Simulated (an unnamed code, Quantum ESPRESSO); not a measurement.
# honeycomb AsN, layer by layer, part 6 of 8

What does each added layer of honeycomb AsN bring in screening, and what does it do to the gap?

Quantum ESPRESSO 7.5; plane-wave DFT, PBEsol, GBRV ultrasoft pseudopotentials; geometry by the unnamed code with PAW datasets.

So far. Step 13 (Electrostatic potential, 2 layers): The slope in the vacuum is 0.100 eV/Å for an applied 0.10 V/Å, as it should be. Step 14 (Bands along a path, 2 layers: no field): Along this path the valence top lies between K and Γ and the conduction bottom at M.

## (16) Relaxation with the unnamed code, 3 layers

Level of this step: plane-wave DFT, PBE-D3(BJ), unnamed-code PAW (unnamed code).

System of this step: honeycomb AsN, 3 layers, AA' stacking. The cell holds 6 atoms: 3 N and 3 As. Its edges and angles: a = 2.980 Å, b = 2.980 Å, c = 26.510 Å, α = 90.0°, β = 90.0°, γ = 120.0°. It derives from AsN. Vacuum lies along c.

The input, input.yaml:

```yaml
crystal:
  lattice:
    - [2.98, 0.0, 0.0]
    - [-1.49, 2.5807557033, 0.0]
    - [0.0, 0.0, 26.51]
  atoms:
    - { symbol: "N", position: [0.6666666667, 0.3333333333, 0.3206337231] }
    - { symbol: As, position: [0.3333333333, 0.6666666667, 0.3572236892] }
    - { symbol: "N", position: [0.3333333333, 0.6666666667, 0.481705017] }
    - { symbol: As, position: [0.6666666667, 0.3333333333, 0.518294983] }
    - { symbol: "N", position: [0.6666666667, 0.3333333333, 0.6427763108] }
    - { symbol: As, position: [0.3333333333, 0.6666666667, 0.6793662769] }
kpoints:
  mp_grid: { grid: [12, 12, 1] }
hamiltonian:
  xc: pbe
  dispersion: d3bj
scf:
  occupations: { method: fermi_dirac, width: 0.05 }
  convergence: { dr2_threshold: 1.0e-08 }
efield:
  axis: 3
  dipole_correction: true
  ramp_position: 0.97
  ramp_width: 0.04
relax:
  f_tol: 0.01
  cell: { fix: [c, alpha, beta] }
output:
  write_potential: true
  write_density: true
  volumetric_format: npy
```

On the command line:

```bash
> dft run input.yaml --threads 4 --pin off --max-ram 8192MiB --backend cpu --events-out ev --progress --plain --runs-dir out
```

Numbers of over 12 decimals in the logs are rounded to 6 here.

What it wrote:

```text
[...]
Crystal: 6 atoms, lattice volume = 203.879 Å³
Basis set: ecut = 420 eV, 3881 PW (Γ), exchange–correlation on 40×40×360 points (8 copies of the dense FFT grid, shifted against one another)
Bands: 36, of which v1, the nominal top of the filled ones, is band 30 counted from 1 (29 counted from 0)
Symmetry: 6 space group operations
[...]
k-points: 19 of 144 (time reversal used)
[...]
SCF iter   1: F=—  HF=-15717.773576 eV  |F-HF|=—  |Δ(HF+E_count)|=         —  Δρ=3.90e-3  dr2=2.96e-1  ethr=1.77e-3  p=0.022 e·Å  D=1.97e-2 V/Å  ΔV_dip=-0.52 eV  dr2_dipole=2.21e-1  V_vac-E_F(+/−)=5.08/5.60 eV  ⟨swp⟩=7.3  Hψ=2878  notcnv=0
[...]
SCF iter  14: F=-15717.680579 eV  HF=-15717.680579 eV  |F-HF|=3.00e-8  |Δ(HF+E_count)|=   1.77e-7  Δρ=1.41e-6  dr2=6.57e-9  ethr=1.67e-11  p=0.149 e·Å  D=1.32e-1 V/Å  ΔV_dip=-3.50 eV  dr2_dipole=3.79e-11  V_vac-E_F(+/−)=3.73/7.23 eV  ⟨swp⟩=9.1  Hψ=4636  notcnv=0
SCF 1 converged in 14 iterations: F = -15717.680579 eV  dr2 = 6.57e-9
[...]
relax step   1: F+E_penalty+E_count = -15717.68057868 eV  Δ(F+E_penalty+E_count) = +0.000e0 eV  max|allowed force component| = 4.553e-1 eV/Å  Δτ_max = 0.0000 Å  P = -1.111 GPa  Ω = 203.879 Å³  fix = [c, alpha, beta]  reactions: c -0.268 GPa  (14 SCF iters, accepted)
Crystal: 6 atoms, lattice volume = 201.391 Å³
Basis set: ecut = 420 eV, 3845 PW (Γ), exchange–correlation on 40×40×360 points (8 copies of the dense FFT grid, shifted against one another)
[...]
SCF iter  11: F=-15717.715235 eV  HF=-15717.715235 eV  |F-HF|=1.33e-8  |Δ(HF+E_count)|=   2.34e-8  Δρ=5.27e-7  dr2=1.32e-9  ethr=1.67e-11  p=0.150 e·Å  D=1.34e-1 V/Å  ΔV_dip=-3.56 eV  dr2_dipole=2.22e-12  V_vac-E_F(+/−)=3.74/7.30 eV  ⟨swp⟩=9.0  Hψ=4320  notcnv=0
SCF 2 converged in 11 iterations: F = -15717.715235 eV  dr2 = 1.32e-9
relax step   2: F+E_penalty+E_count = -15717.71523538 eV  Δ(F+E_penalty+E_count) = -3.466e-2 eV  max|allowed force component| = 2.304e-1 eV/Å  Δτ_max = 0.1936 Å  P = -0.601 GPa  Ω = 201.391 Å³  energy of the carried Pulay correction = +2.196e-3 eV  fix = [c, alpha, beta]  reactions: c -0.449 GPa  (11 SCF iters, accepted)
Crystal: 6 atoms, lattice volume = 199.333 Å³
Basis set: ecut = 420 eV, 3833 PW (Γ), exchange–correlation on 40×40×360 points (8 copies of the dense FFT grid, shifted against one another)
[...]
SCF iter  10: F=-15717.711256 eV  HF=-15717.711256 eV  |F-HF|=6.03e-8  |Δ(HF+E_count)|=   1.21e-8  Δρ=1.06e-6  dr2=2.15e-9  ethr=1.67e-11  p=0.148 e·Å  D=1.34e-1 V/Å  ΔV_dip=-3.55 eV  dr2_dipole=1.63e-10  V_vac-E_F(+/−)=3.78/7.33 eV  ⟨swp⟩=9.7  Hψ=4470  notcnv=0
SCF 3 converged in 10 iterations: F = -15717.711256 eV  dr2 = 2.15e-9
relax step   3: F+E_penalty+E_count = -15717.71125595 eV  Δ(F+E_penalty+E_count) = +3.979e-3 eV  max|allowed force component| = 1.431e-1 eV/Å  Δτ_max = 0.1606 Å  P = +0.302 GPa  Ω = 199.333 Å³  energy of the carried Pulay correction = +4.031e-3 eV  fix = [c, alpha, beta]  (10 SCF iters, rejected (line search))
[...]
relax step   4: F+E_penalty+E_count = -15717.72313007 eV  Δ(F+E_penalty+E_count) = -7.895e-3 eV  max|allowed force component| = 1.199e-2 eV/Å  Δτ_max = 0.0285 Å  P = +0.002 GPa  Ω = 200.108 Å³  energy of the carried Pulay correction = +3.338e-3 eV  fix = [c, alpha, beta]  reactions: c +0.037 GPa  (10 SCF iters, accepted)
[...]
relax step   5: F+E_penalty+E_count = -15717.72324980 eV  Δ(F+E_penalty+E_count) = -1.197e-4 eV  max|allowed force component| = 8.779e-4 eV/Å  Δτ_max = 0.0086 Å  P = +0.001 GPa  Ω = 200.030 Å³  energy of the carried Pulay correction = +3.407e-3 eV  fix = [c, alpha, beta]  reactions: c +0.002 GPa  (7 SCF iters, accepted)
[...]
SCF iter   5: F=-15717.720376 eV  HF=-15717.720376 eV  |F-HF|=1.59e-8  |Δ(HF+E_count)|=   2.00e-8  Δρ=9.42e-7  dr2=1.59e-9  ethr=1.67e-11  p=0.147 e·Å  D=1.33e-1 V/Å  ΔV_dip=-3.53 eV  dr2_dipole=3.15e-11  V_vac-E_F(+/−)=3.76/7.29 eV  ⟨swp⟩=10.3  Hψ=5161  notcnv=0
SCF 6 converged in 5 iterations: F = -15717.720376 eV  dr2 = 1.59e-9
relax step   6: F+E_penalty+E_count = -15717.72037609 eV  Δ(F+E_penalty+E_count) = +2.874e-3 eV  max|allowed force component| = 9.020e-4 eV/Å  Δτ_max = 0.0000 Å  P = -0.023 GPa  Ω = 200.030 Å³  fix = [c, alpha, beta]  reactions: c +0.001 GPa  stress off target by 3.53e-2 GPa on what of the cell is left free  SCF on the basis re-selected at this cell (its energy is not comparable with the rows above)  (5 SCF iters)
[...]
SCF converged after 5 iterations
Free energy (F): -15717.720376 eV
[...]
Internal energy: -15717.711007 eV  (E = F + TS)
E sigma→0 (E₀):  -15717.715692 eV
Entropy (-TS):   -0.009369 eV (-1.562 meV/atom)
Fermi energy:    1.122179 eV
Dipole field:    D = 0.133106 V/Å  (p = 0.147140 e·Å, saw-weighted, corrected)
Work function:   Φ+ = 3.7628 eV   Φ− = 7.2913 eV
[...]
--- Forces (eV/Å), atoms counted from 1 ---
  atom   1  N     -0.00000000     0.00000000    -0.00063093
  atom   2  As     0.00000000     0.00000000    -0.00072928
  atom   3  N      0.00000000    -0.00000000     0.00089370
  atom   4  As    -0.00000000    -0.00000000    -0.00038166
  atom   5  N      0.00000000     0.00000000     0.00076911
  atom   6  As    -0.00000000     0.00000000     0.00002934
  max |Σ_I F_I| component: 4.97e-5 eV/Å
--- Stress (GPa, compression-positive) ---
       -0.035324      -0.000000       0.000000
       -0.000000      -0.035324      -0.000000
        0.000000      -0.000000       0.001122
  P = ⅓ Tr σ = -0.0232 GPa (-0.232 kbar)
--- Band table (eV; the first three rows and the last of 19) ---
  k-point 0: bands = [... 26 lower, -0.6345, -0.6345, -0.4848, 0.7011, 1.8609, 2.9385, 3.8729, 4.6291, ... 2 higher]
  k-point 1: bands = [... 26 lower, -1.3768, -0.7968, -0.3500, 0.8230, 2.3786, 3.4474, 4.3778, 4.7887, ... 2 higher]
  k-point 2: bands = [... 26 lower, -1.2325, -1.2019, -0.1824, 0.9581, 2.9598, 3.9006, 4.3625, 4.8368, ... 2 higher]
  k-point 18: bands = [... 26 lower, -2.1673, -1.5353, -1.3023, -0.3704, 1.8221, 2.6465, 3.6342, 4.4151, ... 2 higher]
--- Relaxed structure (5 steps of the walk, 4 accepted, 1 SCFs on fresh bases) ---
[...]
cell:  # Å, volume = 200.0305 Å³
    - [2.951739, 0.0, 0]
    - [-1.475869, 2.556281, 0]
    - [0, 0, 26.51]
  atoms:
    - { symbol: N, position: [0.666667, 0.333333, 0.313727] }
    - { symbol: As, position: [0.333333, 0.666667, 0.349681] }
    - { symbol: N, position: [0.333333, 0.666667, 0.481517] }
    - { symbol: As, position: [0.666667, 0.333333, 0.517768] }
    - { symbol: N, position: [0.666667, 0.333333, 0.650600] }
    - { symbol: As, position: [0.333333, 0.666667, 0.686707] }
```

The job ended after 19 s (4 threads of Arm Neoverse V2, shared host; peak memory 0.48 GiB; 71 s of CPU time).

Relaxation path:

```tsv
step	energy less that of the first step (eV)	largest force component (eV/Å)	pressure (GPa)	volume (Å³)
1	0.0000	0.4553	-1.11	203.88
2	-0.0347	0.2304	-0.60	201.39
3	-0.0307	0.1431	0.30	199.33
4	-0.0426	0.0120	0.00	200.11
5	-0.0427	0.0009	0.00	200.03
6*	-0.0398	0.0009	-0.02	200.03
```

Relaxation steps marked * repeat the geometry before them on a plane-wave basis chosen anew for their cell, so energy and pressure can jump there. Relaxation step 3 was tried and not accepted.

```tsv
cell as run	before	after	change
a (Å)	2.980	2.952	-0.9 %
b (Å)	2.980	2.952	-0.9 %
```

The atoms that moved most (Å, along periodic axes as changes of fractional coordinates times the final cell, across vacuum about the mean position):

```tsv
atom	dx	dy	dz	length
N5	0.000	0.000	0.207	0.207
As2	0.000	0.000	-0.200	0.200
As6	0.000	0.000	0.195	0.195
N1	0.000	0.000	-0.183	0.183
As4	0.000	0.000	-0.014	0.014
```

Final coordinates:

```cif
data_structure
_symmetry_space_group_name_H-M 'P 1'
_symmetry_Int_Tables_number 1
_cell_length_a 2.9517
_cell_length_b 2.9517
_cell_length_c 26.5100
_cell_angle_alpha 90.000
_cell_angle_beta 90.000
_cell_angle_gamma 120.000
_cell_volume 200.03
loop_
_atom_site_label
_atom_site_type_symbol
_atom_site_fract_x
_atom_site_fract_y
_atom_site_fract_z
_atom_site_occupancy
N1 N 0.66667 0.33333 0.31373 1
As2 As 0.33333 0.66667 0.34968 1
N3 N 0.33333 0.66667 0.48152 1
As4 As 0.66667 0.33333 0.51777 1
N5 N 0.66667 0.33333 0.65060 1
As6 As 0.33333 0.66667 0.68671 1
```

Numbers from this step:

* free energy: -15717.7204 eV
* energy at zero smearing: -15717.7157 eV
* smearing term TS: 0.009369 eV
* Fermi energy: 1.122 eV
* gap by band count: 0.1334 eV
* work function of the upper face: 3.763 eV
* work function of the lower face: 7.291 eV
* dipole along the normal: 0.1471 e·Å

## (17) Ground state, 3 layers: no field

Level of this step: plane-wave DFT, PBEsol, GBRV ultrasoft pseudopotentials (Quantum ESPRESSO 7.5).

The input, n3.f0.in:

```
&control
  prefix = 'n3.f0'
  outdir = './out'
  pseudo_dir = './pseudo'
  calculation = 'scf'
  tprnfor = .true.
  tefield = .true.
  dipfield = .true.
/
&system
  ibrav = 0
  nat = 6
  ntyp = 2
  ecutwfc = 40
  ecutrho = 200
  occupations = 'smearing'
  smearing = 'fd'
  degauss = 0.004
  edir = 3
  emaxpos = 0.97
  eopreg = 0.04
  eamp = 0.0
  nbnd = 19
/
&electrons
  conv_thr = 1e-09
  mixing_beta = 0.4
  electron_maxstep = 120
  mixing_mode = 'plain'
/
ATOMIC_SPECIES
  N   14.0070  n_pbesol_v1.2.uspp.F.UPF
  As  74.9216  as_pbesol_v1.uspp.F.UPF
CELL_PARAMETERS angstrom
  2.95173865655396 0.00000000000000 -0.00000000000000
  -1.47586932827698 2.55628066190828 -0.00000000000000
  -0.00000000000000 -0.00000000000000 26.51000000000000
ATOMIC_POSITIONS crystal
  N   0.666666666667 0.333333333333 0.313727255547
  As  0.333333333333 0.666666666667 0.349680990574
  N   0.333333333333 0.666666666667 0.481516815247
  As  0.666666666667 0.333333333333 0.517767741018
  N   0.666666666667 0.333333333333 0.650600231457
  As  0.333333333333 0.666666666667 0.686706966157
K_POINTS automatic
  12 12 1 0 0 0
```

On the command line:

```bash
> OMP_NUM_THREADS=1 mpirun -n 4 pw.x -nk 4 -in n3.f0.in > n3.f0.out
```

What it wrote:

```text
[banner, memory and clock lines left out]
Program PWSCF v.7.5 starts
[...]
number of electrons       =        30.00
     number of Kohn-Sham states=           19
     kinetic-energy cutoff     =      40.0000  Ry
     charge density cutoff     =     200.0000  Ry
[...]
number of k points=    74  Fermi-Dirac smearing, width (Ry)=  0.0040
[...]
Dense  grid:    64713 G-vectors     FFT dimensions: (  25,  25, 225)
[...]
negative rho (up, down):  1.045E-04 0.000E+00
[...]
Starting wfcs are   24 randomized atomic wfcs
[...]
negative rho (up, down):  1.152E-04 0.000E+00
[...]
estimated scf accuracy    <       1.91672723 Ry
[...]
negative rho (up, down):  1.096E-04 0.000E+00
[...]
estimated scf accuracy    <     530.24014591 Ry
[...]
negative rho (up, down):  1.228E-04 0.000E+00
[...]
estimated scf accuracy    <       5.90269939 Ry
[...]
negative rho (up, down):  1.375E-04 0.000E+00
[...]
estimated scf accuracy    <       0.78837453 Ry
[...]
negative rho (up, down):  1.410E-04 0.000E+00
[...]
estimated scf accuracy    <       0.07951056 Ry
[...]
negative rho (up, down):  1.432E-04 0.000E+00
[...]
estimated scf accuracy    <       0.07426850 Ry
[...]
negative rho (up, down):  1.501E-04 0.000E+00
[...]
estimated scf accuracy    <       0.03405131 Ry
[...]
negative rho (up, down):  1.592E-04 0.000E+00
[...]
estimated scf accuracy    <       0.03820931 Ry
[...]
negative rho (up, down):  1.641E-04 0.000E+00
[...]
estimated scf accuracy    <       0.03171462 Ry
[...]
negative rho (up, down):  1.656E-04 0.000E+00
[...]
estimated scf accuracy    <       0.02262132 Ry
[...]
negative rho (up, down):  1.852E-04 0.000E+00
[...]
estimated scf accuracy    <       0.02604954 Ry
[...]
negative rho (up, down):  2.785E-04 0.000E+00
[...]
estimated scf accuracy    <       0.02061517 Ry
[...]
negative rho (up, down):  2.974E-03 0.000E+00
[...]
estimated scf accuracy    <       0.01260259 Ry
[...]
negative rho (up, down):  1.874E-04 0.000E+00
[...]
estimated scf accuracy    <       4.89777105 Ry
[...]
negative rho (up, down):  2.004E-04 0.000E+00
[...]
estimated scf accuracy    <       0.01460566 Ry
[...]
negative rho (up, down):  2.416E-04 0.000E+00
[...]
estimated scf accuracy    <       0.01306557 Ry
[...]
negative rho (up, down):  2.743E-04 0.000E+00
[...]
estimated scf accuracy    <       0.01193539 Ry
[...]
negative rho (up, down):  2.947E-04 0.000E+00
[...]
estimated scf accuracy    <       0.01070753 Ry
[...]
negative rho (up, down):  3.000E-04 0.000E+00
[...]
estimated scf accuracy    <       0.00888381 Ry
[...]
negative rho (up, down):  3.588E-04 0.000E+00
[...]
estimated scf accuracy    <       0.00874193 Ry
[...]
negative rho (up, down):  3.575E-04 0.000E+00
[...]
estimated scf accuracy    <       0.00735383 Ry
[...]
negative rho (up, down):  3.248E-04 0.000E+00
[...]
estimated scf accuracy    <       0.00824871 Ry
[...]
negative rho (up, down):  4.822E-04 0.000E+00
[...]
estimated scf accuracy    <       0.00838718 Ry
[...]
negative rho (up, down):  3.306E-04 0.000E+00
[...]
estimated scf accuracy    <       0.46763143 Ry
[...]
negative rho (up, down):  3.325E-04 0.000E+00
[...]
estimated scf accuracy    <       0.00340157 Ry
[...]
negative rho (up, down):  3.145E-04 0.000E+00
[...]
estimated scf accuracy    <       0.00073825 Ry
[...]
negative rho (up, down):  3.022E-04 0.000E+00
[...]
estimated scf accuracy    <       0.00362471 Ry
[...]
negative rho (up, down):  3.042E-04 0.000E+00
[...]
estimated scf accuracy    <       0.00096430 Ry
[...]
negative rho (up, down):  3.065E-04 0.000E+00
[...]
estimated scf accuracy    <       0.00000690 Ry
[...]
negative rho (up, down):  3.029E-04 0.000E+00
[...]
estimated scf accuracy    <       0.00002474 Ry
[...]
negative rho (up, down):  3.030E-04 0.000E+00
[...]
estimated scf accuracy    <       0.00000492 Ry
[...]
negative rho (up, down):  3.011E-04 0.000E+00
[...]
estimated scf accuracy    <       0.00000015 Ry
[...]
negative rho (up, down):  3.006E-04 0.000E+00
[...]
estimated scf accuracy    <       0.00000301 Ry
[...]
negative rho (up, down):  3.012E-04 0.000E+00
[...]
estimated scf accuracy    <       0.00000080 Ry
[...]
negative rho (up, down):  3.014E-04 0.000E+00
[...]
estimated scf accuracy    <          5.6E-09 Ry
[...]
negative rho (up, down):  3.013E-04 0.000E+00
[...]
estimated scf accuracy    <       0.00000002 Ry
[...]
negative rho (up, down):  3.013E-04 0.000E+00
[...]
Total length         48.0928 bohr
[...]
estimated scf accuracy    <          1.7E-09 Ry
[...]
negative rho (up, down):  3.013E-04 0.000E+00
[...]
Computed dipole along edir(3) :
        Dipole                0.2640 Ry au,          0.6711 Debye
        Dipole field          0.0025 Ry au,
        Potential amp.       -0.2364 Ry
        Total length         48.0928 bohr
[...]
the Fermi energy is     0.0155 ev
!    total energy              =    -179.94791599 Ry
     estimated scf accuracy    <          1.4E-10 Ry
     smearing contrib. (-TS)   =      -0.00076787 Ry
     internal energy E=F+TS    =    -179.94714813 Ry
[...]
one-electron contribution =    -957.27176525 Ry
     hartree contribution      =     487.38399126 Ry
     xc contribution           =    -109.51510852 Ry
     ewald contribution        =     399.45508537 Ry
     electric field correction =       0.00064902 Ry
     convergence has been achieved in  38 iterations
     negative rho (up, down):  3.013E-04 0.000E+00
[...]
Total force =     0.007475     Total SCF correction =     0.000038
[...]
```

Read from the output:

```
free energy                          : -2448.3161 eV
energy at zero smearing              : -2448.3109 eV
Fermi energy                         : 0.0155 eV
dipole along the normal              : 0.1397 e·Å
valence top, on the run's zero       : -0.1095 eV
conduction bottom, on the run's zero : 0.03842 eV
gap by band count                    : 0.1479 eV
```

## (18) Potential by pp.x, 3 layers

The input, n3.f0.pot.in:

```
&inputpp
  prefix = 'n3.f0'
  outdir = './out'
  filplot = 'n3.f0.pot.dat'
  plot_num = 11
/
```

On the command line:

```bash
> OMP_NUM_THREADS=1 mpirun -n 4 pp.x -in n3.f0.pot.in > n3.f0.pot.out
```

Read from the output:

```
slope of the potential above                                          : 1.41e-4 eV/Å
upper vacuum line continued to the top atoms, over the valence top    : 4.066 eV
slope of the potential below                                          : -1.85e-4 eV/Å
lower vacuum line continued to the bottom atoms, over the valence top : 7.416 eV
vacuum level at the upper face over the valence top of the mesh       : 4.066 eV
vacuum level at the lower face over the valence top of the mesh       : 7.417 eV
```

[end of part 6 of 8]

[Logs are printed without paths, hosts, clocks, repeated set-up lines and the standing remarks that a program may print on its own settings, such as how far it seeks lower states.]

[Hosts, paths, dates, database ids (printed as entryN), source tags and the programs' standing remarks are cut or masked in the printed files.]

[Maps of the electrostatic potential energy from the unnamed code leave out the sawtooth potential of an applied field or a dipole correction, so their vacuum need not be flat; planar profiles and work functions include it.]
